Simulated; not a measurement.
**Quasiparticle gap of InSe/InSe/InSe (GaSe type multilayer)**

Aim: the quasiparticle gap of InSe/InSe/InSe (GaSe type multilayer), starting from PBEsol.

Program: an electronic-structure code. Level of theory: PBEsol, then G0W0 on it, plane waves, PAW. Results are calculated unless marked as measured.

Report form: the programs' logs are mostly left out.

## (1) The structure

The cell holds 12 atoms: 6 In and 6 Se. Its edges and angles: a = 4.090 Å, b = 4.090 Å, c = 71.800 Å, α = 90.0°, β = 90.0°, γ = 120.0°. Regions: layer 1 (InSe), 4 atoms (2 In and 2 Se); layer 2 (InSe), 4 atoms (2 In and 2 Se); layer 3 (InSe), 4 atoms (2 In and 2 Se). Vacuum lies along c.

The start is a generated structure, not a measured one. At the settings of the band run the largest force is still 0.06 eV/Å. The default PAW set here is soft_2. Its files were made with PBE. The Coulomb interaction is cut off across the vacuum.

## (2) Relaxing the structure

The structure is relaxed first.

This step: DFT, PBEsol-D3(BJ), plane waves, PAW.

Contents of input.yaml:

```yaml
crystal:
  lattice:
    - [4.09, 0.0, 0.0]
    - [-2.045, 3.5420439015, 0.0]
    - [0.0, 0.0, 71.8]
  atoms:
    - { symbol: In, position: [0.3333333333, 0.6666666667, 0.4018105849] }
    - { symbol: In, position: [0.3333333333, 0.6666666667, 0.362534819] }
    - { symbol: Se, position: [0.6666666667, 0.3333333333, 0.4194986072] }
    - { symbol: Se, position: [0.6666666667, 0.3333333333, 0.3448467967] }
    - { symbol: In, position: [0.6666666667, 0.3333333333, 0.519637883] }
    - { symbol: In, position: [0.6666666667, 0.3333333333, 0.480362117] }
    - { symbol: Se, position: [0.3333333333, 0.6666666667, 0.5373259053] }
    - { symbol: Se, position: [0.3333333333, 0.6666666667, 0.4626740947] }
    - { symbol: In, position: [0.3333333333, 0.6666666667, 0.637465181] }
    - { symbol: In, position: [0.3333333333, 0.6666666667, 0.5981894151] }
    - { symbol: Se, position: [0.6666666667, 0.3333333333, 0.6551532033] }
    - { symbol: Se, position: [0.6666666667, 0.3333333333, 0.5805013928] }
  periodic: [true, true, false]
kpoints:
  mp_grid: { grid: [6, 6, 1] }
hamiltonian:
  xc: pbesol
  dispersion: d3bj
scf:
  occupations: { method: fermi_dirac, width: 0.02 }
relax:
  f_tol: 0.01
  max_steps: 100
  cell: {}
```

Command:

```bash
dft run input.yaml --threads 3 --pin off --max-ram 92160MiB --backend cuda --events-out ev --progress --plain --runs-dir out --devices 1 --max-vram 13GiB
```

The job ended after 39 s (1 × NVIDIA H100 80GB HBM3 (shared by 6 runs) with 3 threads of AMD EPYC 7R13 (Zen 3), shared host; peak memory 1.2 GiB; 71 s of CPU time).

Step by step:

```tsv
step	energy less that of the first step (eV)	largest force component (eV/Å)	volume (Å³)
1	0.0000	0.3099	1040.16
2	-0.2140	0.3705	967.10
3	-0.3132	0.1872	959.08
4	-0.3379	0.0355	973.47
5	-0.3383	0.0077	971.99
6	-0.3384	0.0020	972.45
7*	-0.3345	0.0018	972.45
```

Relaxation steps marked * repeat the geometry before them on a plane-wave basis chosen anew for their cell, so energy and pressure can jump there.

Forces are held to the 12 operations that the run works with; a distortion that breaks them can't arise in this run.

```tsv
cell as run	before	after	change
a (Å)	4.090	3.955	-3.3 %
b (Å)	4.090	3.955	-3.3 %
```

The atoms that moved most (Å, along periodic axes as changes of fractional coordinates times the final cell, across vacuum about the mean position):

```tsv
atom	dx	dy	dz	length
In2	0.000	0.000	0.338	0.338
In9	0.000	0.000	-0.338	0.338
Se4	0.000	0.000	0.311	0.311
Se11	0.000	0.000	-0.311	0.311
Se12	0.000	0.000	-0.293	0.293
Se3	0.000	0.000	0.293	0.293
In10	0.000	0.000	-0.270	0.270
In1	0.000	0.000	0.270	0.270
```

The program's warnings for this run: band table not solved further.

## (3) The PBEsol band structure

Levels along a band path and on the mesh show where this functional puts the band edges.

This step: DFT, PBEsol, plane waves, PAW.

The cell differs from the one that the last finished run ended in (c 71.800 → 66.500 Å).

Contents of input.yaml:

```yaml
crystal:
  lattice:
    - [3.9546242821, 0.0, 0.0]
    - [-1.9773121411, 3.4248050907, 0.0]
    - [0.0, 0.0, 66.5]
  atoms:
    - { symbol: In, position: [0.3333333333, 0.6666666667, 0.3980441747] }
    - { symbol: In, position: [0.3333333333, 0.6666666667, 0.3566614305] }
    - { symbol: Se, position: [0.6666666667, 0.3333333333, 0.4174935535] }
    - { symbol: Se, position: [0.6666666667, 0.3333333333, 0.3371525813] }
    - { symbol: In, position: [0.6666666667, 0.3333333333, 0.5206742294] }
    - { symbol: In, position: [0.6666666667, 0.3333333333, 0.4793257706] }
    - { symbol: Se, position: [0.3333333333, 0.6666666667, 0.540106907] }
    - { symbol: Se, position: [0.3333333333, 0.6666666667, 0.459893093] }
    - { symbol: In, position: [0.3333333333, 0.6666666667, 0.6433385695] }
    - { symbol: In, position: [0.3333333333, 0.6666666667, 0.6019558253] }
    - { symbol: Se, position: [0.6666666667, 0.3333333333, 0.6628474187] }
    - { symbol: Se, position: [0.6666666667, 0.3333333333, 0.5825064465] }
  periodic: [true, true, false]
kpoints:
  mp_grid: { grid: [6, 6, 1] }
  band_path:
    path:
      - [0, 0, 0]
      - [0.5, 0, 0]
      - [0.3333333333333, 0.3333333333333, 0]
      - [0, 0, 0]
    npoints: 10
hamiltonian:
  xc: pbesol
scf:
  occupations: { method: fermi_dirac, width: 0.02 }
  n_extra_bands: 8
output:
  eigenvalues: true
  forces: true
  stress: true
  write_density: true
  write_potential: true
  elf: true
  volumetric_format: npy
```

It took 13 s on 1 × NVIDIA H100 80GB HBM3 (shared by 6 runs) with 3 threads; peak memory 1.4 GiB; 21 s of CPU time.

Numbers from this step:

- filled bands: 87
- gap: 0.9101 eV
- valence top at: k = (0.100, 0.000, 0.000)
- conduction bottom at: Γ
- least direct gap: 0.9981 eV
- cell height: 66.50 Å
- thickness between outer atoms: 21.66 Å
- ionisation potential (top face): 5.469 eV
- electron affinity (top face): 4.559 eV

Over mesh and path the gap is 0.910 eV, from k = (0.100, 0.000, 0.000) to k = Γ. The least direct gap found is 0.998 eV, at k = Γ. On the 6×6×1 mesh alone the same run gives 0.995 eV, so that mesh misses an edge of PBEsol: 0.995 − 0.910 = +0.085 eV.

The electronic bands at the labelled points (eV, zero at the top of the highest nominally filled band):

```tsv
point	band 84	band 85	band 86	band 87	band 88	band 89	band 90	band 91
Γ	-0.78	-0.78	-0.71	-0.09	0.91	1.47	2.00	2.45
halfway	-1.29	-0.75	-0.56	-0.44	2.17	2.22	2.37	2.40
M	-1.81	-1.74	-1.55	-1.26	1.41	1.44	1.73	1.83
halfway	-1.87	-1.71	-1.45	-1.24	1.99	2.00	2.05	2.19
K	-1.92	-1.56	-1.43	-1.36	1.59	1.86	2.14	2.63
halfway	-1.66	-0.71	-0.63	-0.61	2.50	2.60	2.73	2.76
Γ	-0.78	-0.78	-0.71	-0.09	0.91	1.47	2.00	2.45
```

Valence density in the ca plane at fractional y = 0.333, with atoms of Se and In within 0.2 Å of it. It is the smooth field of the valence electrons, not physical close to the nuclei.

Ten steps, logarithmic in the rise over the least value, from '0' (0 e/Å³) to '9' (27 e/Å³), each cell a mean:
```
00000000000000000011221110000000112211000001
00000000000000000123542110000000124542100001
00000000000000000136984210000000137974100001
00000000000000000137994210000000148984100001
00000000000000000124653110000000125642100001
00000000000000000012222110000000112221000001
00000000000000000000111110000001111100000011
00000000000000000000001111000011110000000111
00000000000000000000001111000011110000000111
00000000000000000000111110000001111100000011
```
Columns run along c (16.0 Å, from fractional 0.23 to 0.47 of the cell), rows up along a (4.0 Å). Atoms in or near the plane, at fractional coordinates: Se at (0.42, 0.67), Se at (0.34, 0.67).

ELF in the ca plane at fractional y = 0.333, with atoms of Se and In within 0.2 Å of it. It is the smooth field of the valence electrons, not physical close to the nuclei.

Ten even steps from '0' (0.00) to '9' (0.86), each cell a mean:
```
00000000000000125788887532211223578887410244
00000000000001257999888752100024788899830012
00000000000001368997347762000025785369951012
00000000000001369997337763000025774269951012
00000000000001258999778752100024788789830012
00000000000000135789888632111123578888510234
00000000000000002356664322333322245654102566
00000000000000000001122222345332222210014777
00000000000000000001122222345432222110015777
00000000000000001245554222334322235553102577
```
Columns run along c (16.0 Å, from fractional 0.23 to 0.47 of the cell), rows up along a (4.0 Å). Atoms in or near the plane, at fractional coordinates: Se at (0.42, 0.67), Se at (0.34, 0.67).

## (4) The quasiparticle correction

G0W0 replaces the xc potential by a self-energy built once from the orbitals of the start. Levels are corrected in the window of bands that the input names, at points of the mesh.

This step: G0W0 on PBEsol, plane waves, PAW.

input.yaml, the sections that differ from step 3:

```yaml
kpoints:
  mp_grid: { grid: [6, 6, 1] }
scf:
  occupations: { method: fixed }
  convergence: { dr2_threshold: 1.0e-10 }
gw:
  n_empty_bands: 1197
  ecut_chi: 70.0
  qp_bands: [v4, c4]
  qp_kpoints: band_edges
  screening: { model: contour_deformation }
# crystal, hamiltonian: as in step 3
# output: removed
```

Run time: 3.9 min. Hardware: 1 × NVIDIA H100 80GB HBM3 (shared by 6 runs) with 3 threads; peak memory 6.4 GiB.

Numbers from this step:

* bands summed: 1284
* plane waves in the screening matrix: 1237
* q-points in the mesh: 36
* G0W0 gap over the corrected points: 1.610 eV
* k of the valence top: 0, 0, 0
* k of the conduction bottom: 0, 0, 0
* starting gap on the mesh: 0.9948 eV
* Z at the valence top: 0.7585
* Z at the conduction bottom: 0.7801
* least direct G0W0 gap over the corrected points: 1.610 eV

Over 6 of 7 irreducible mesh points the G0W0 gap is 1.610 eV, direct, at k = Γ. The PBEsol gap of this run on the mesh is 0.995 eV. Other states bound it: the two that bound the G0W0 gap lie 0.998 eV apart in PBEsol, so state for state the correction is 1.610 − 0.998 = +0.612 eV, while gap against gap it is 1.610 − 0.995 = +0.615 eV. The program marks 1 of the 48 corrected levels as in doubt (Σc rises), neither edge state among them.

Labels follow the order of the start: v1 is the top filled band, c1 the lowest empty one; levels that stay degenerate share a row, the window can cut a multiplet, doubted levels are not marked in this list, bands outside the window were not corrected, and the list may be a part of the corrected levels. Levels before and after the correction, in eV, zero at the valence-band top of each column:

```tsv
	conduction bottom	valence top
Kohn-Sham	0.99	0.00
G0W0	1.61	0.00
```

```tsv
	level	occupation	energy (eV)
Kohn-Sham	Γ v4-v3	2	-0.698
Kohn-Sham	Γ v2	2	-0.628
Kohn-Sham	Γ v1	2	-0.003
Kohn-Sham	Γ c1	0	0.995
Kohn-Sham	Γ c2	0	1.555
Kohn-Sham	Γ c3	0	2.082
Kohn-Sham	Γ c4	0	2.536
G0W0	Γ v4-v3	2	-0.868
G0W0	Γ v2	2	-0.805
G0W0	Γ v1	2	0.000
G0W0	Γ c1	0	1.610
G0W0	Γ c2	0	2.293
G0W0	Γ c3	0	2.872
G0W0	Γ c4	0	3.346
```

The parts of the quasiparticle energy for the two states that bound the G0W0 gap, in eV on the run's own scale (QP = start + Σx + Σc − Vxc, with Σc at the quasiparticle energy):

```tsv
edge	k	band	start	Σx	Σc	Vxc	Z	QP
valence top	Γ	87	−5.557	−15.291	0.840	−14.241	0.758	−5.768
conduction bottom	Γ	88	−4.559	−10.731	−2.880	−14.012	0.780	−4.158
```

## (5) Spin-orbit coupling

This run has two-component orbitals with spin-orbit coupling.

This step: DFT, PBEsol with spin-orbit coupling, plane waves, PAW.

Edit input.yaml of step 4 so:

```diff
@@ -21,2 +21,9 @@
   mp_grid: { grid: [6, 6, 1] }
+  band_path:
+    path:
+      - [0.0, 0.0, 0.0]
+      - [0.5, 0.0, 0.0]
+      - [0.3333333333, 0.3333333333, 0.0]
+      - [0.1, 0.0, 0.0]
+    npoints: 1
 hamiltonian:
@@ -24,9 +31,10 @@
 scf:
-  occupations: { method: fixed }
-  convergence: { dr2_threshold: 1.0e-10 }
-gw:
-  n_empty_bands: 1197
-  ecut_chi: 70.0
-  qp_bands: [v4, c4]
-  qp_kpoints: band_edges
-  screening: { model: contour_deformation }
+  occupations: { method: fermi_dirac, width: 0.02 }
+  n_extra_bands: 16
+magnetization:
+  noncollinear: true
+  spin_orbit: true
+output:
+  eigenvalues: true
+  forces: true
+  stress: true
```

The job ended after 15 s (1 × NVIDIA H100 80GB HBM3 (shared by 6 runs) with 3 threads; peak memory 1.7 GiB).

This step gave:

```
gap                             : 0.8944 eV
valence top at                  : k = (0.100, 0.000, 0.000)
conduction bottom at            : Γ
least direct gap                : 0.9651 eV
cell height                     : 66.50 Å
thickness between outer atoms   : 21.66 Å
ionisation potential (top face) : 5.443 eV
electron affinity (top face)    : 4.549 eV
```

Over mesh and listed points the gap is 0.894 eV, from k = (0.100, 0.000, 0.000) to k = Γ. The least direct gap found is 0.965 eV, at k = Γ. On the 6×6×1 mesh alone the same run gives 0.965 eV, so that mesh misses an edge of PBEsol+SOC: 0.965 − 0.894 = +0.071 eV. PBEsol+SOC against PBEsol: 0.894 − 0.910 = −0.016 eV, with the same mesh, set of files (read in its fully relativistic form for the spin-orbit run) and cutoff, and both edges at the same k points. The spin-orbit run sees mesh and listed points alone, so its gap is an upper bound: the coupling can move an edge off these points, the more so as this crystal has no centre of inversion, and the change over the zone, its sign included where it is small, is not known.

## (6) The runs together

Each gap is the least one over the points named; times are wall times on shared hosts, not benchmarks. A G0W0 time includes the run's own self-consistent start. Runs with listed points see these and the mesh alone, so an edge that moves elsewhere is missed. Rows marked * are further runs, not shown as steps, whose inputs differ from the G0W0 step on the same start in the columns given; solver thresholds can differ too.

```tsv
level	mesh	files, cutoff	bands summed, screening	points	gap (eV)	valence top	conduction bottom	least direct gap (eV)	time
PBEsol	6×6×1	soft_2 PAW, 420 eV	-	mesh and path	0.910	(0.100, 0.000, 0.000)	Γ	0.998	13 s
PBEsol+SOC	6×6×1	soft_2 PAW, 420 eV	-	mesh and listed points	0.894	(0.100, 0.000, 0.000)	Γ	0.965	15 s
G0W0@PBEsol*	6×6×1	soft_2 PAW, 420 eV	566, 38 eV	6 of 7 irreducible mesh points	1.588	Γ	Γ	1.588	86 s
G0W0@PBEsol	6×6×1	soft_2 PAW, 420 eV	1284, 70 eV	6 of 7 irreducible mesh points	1.610	Γ	Γ	1.610	3.9 min
```

## (7) Results

| Item | Value |
| --- | --- |
| PBEsol gap over mesh and path | 0.910 eV, from k = (0.100, 0.000, 0.000) to k = Γ |
| G0W0@PBEsol gap over 6 of 7 irreducible mesh points | 1.610 eV, direct, at k = Γ |
| PBEsol+SOC gap over mesh and listed points | 0.894 eV |
| GW settings | 6×6×1 mesh, 1197 empty bands, screening to 70 eV |
| known limits | finite bands, screening cutoff and k mesh; no spin-orbit coupling in G0W0; d shells not analysed; screening cutoff under 40 eV in some runs |

In words: Over 6 of 7 irreducible mesh points the G0W0 gap is 1.610 eV, direct, at k = Γ. The PBEsol gap of this run on the mesh is 0.995 eV. Other states bound it: the two that bound the G0W0 gap lie 0.998 eV apart in PBEsol, so state for state the correction is 1.610 − 0.998 = +0.612 eV, while gap against gap it is 1.610 − 0.995 = +0.615 eV. The valence state moves by −5.768 − (−5.557) = −0.211 eV and the conduction state by −4.158 − (−4.559) = +0.401 eV, on the run's own scale; with 566 bands the edge states move by +0.080 and +0.669 eV, so the split between the edges depends on the bands and cutoff. Over mesh and path, PBEsol puts the valence top at k = (0.100, 0.000, 0.000), where no G0W0 correction was computed. The G0W0 gap over the whole zone is therefore not known from this run; at its settings it can only be equal to or under the 1.610 eV found, and no correction is carried over from another point. For the start itself the gap is 0.910 eV over mesh and path and 0.995 eV on the mesh of the G0W0 run. From 566 bands and 38 eV to 1284 bands and 70 eV the gap moves by 1.610 − 1.588 = +0.022 eV; bands and screening cutoff rise together, so their parts are not told apart. Two runs can't test a law of convergence, so the limit is not known. PBEsol+SOC against PBEsol: 0.894 − 0.910 = −0.016 eV, with the same mesh, set of files (read in its fully relativistic form for the spin-orbit run) and cutoff, and both edges at the same k points. The spin-orbit run sees mesh and listed points alone, so its gap is an upper bound: the coupling can move an edge off these points, the more so as this crystal has no centre of inversion, and the change over the zone, its sign included where it is small, is not known. What spin-orbit coupling does to the G0W0 levels was not computed, so no sum with the G0W0 gap is formed. For the G0W0 step: the program marks 1 of the 48 corrected levels as in doubt (Σc rises), neither edge state among them. The G0W0 runs are scalar-relativistic. One-shot GW is known to converge slowly in bands for compounds with shallow d shells. The cell holds In; the filling of the d shell and its place against the gap were not analysed here. No pair of G0W0 runs that differ in the mesh alone is shown (6×6×1 is a supercell whose nearest images lie 24 Å apart), so the error from the mesh is not known here. G0W0 is shown with one set of atomic data (soft_2 PAW), so the error from the files is not known here. A screening cutoff under 40 eV is crude: G0W0@PBEsol with 566 bands at 38 eV.

[Paths, hosts, dates, memory and timing lines, banners, echoed tables and standing remarks are left out of the program output.]

[Logs are printed without paths, hosts, clocks, repeated set-up lines and the standing remarks that a program may print on its own settings, such as how far it seeks lower states.]

[Runs of the session that timed out or met a known fault of the program may be left out.]

[Cells called generated may have been cut or substituted from an entry of the Crystallography Open Database or the Materials Project.]

[Hosts, paths, dates, database ids (printed as entryN), source tags and the programs' standing remarks are cut or masked in the printed files.]
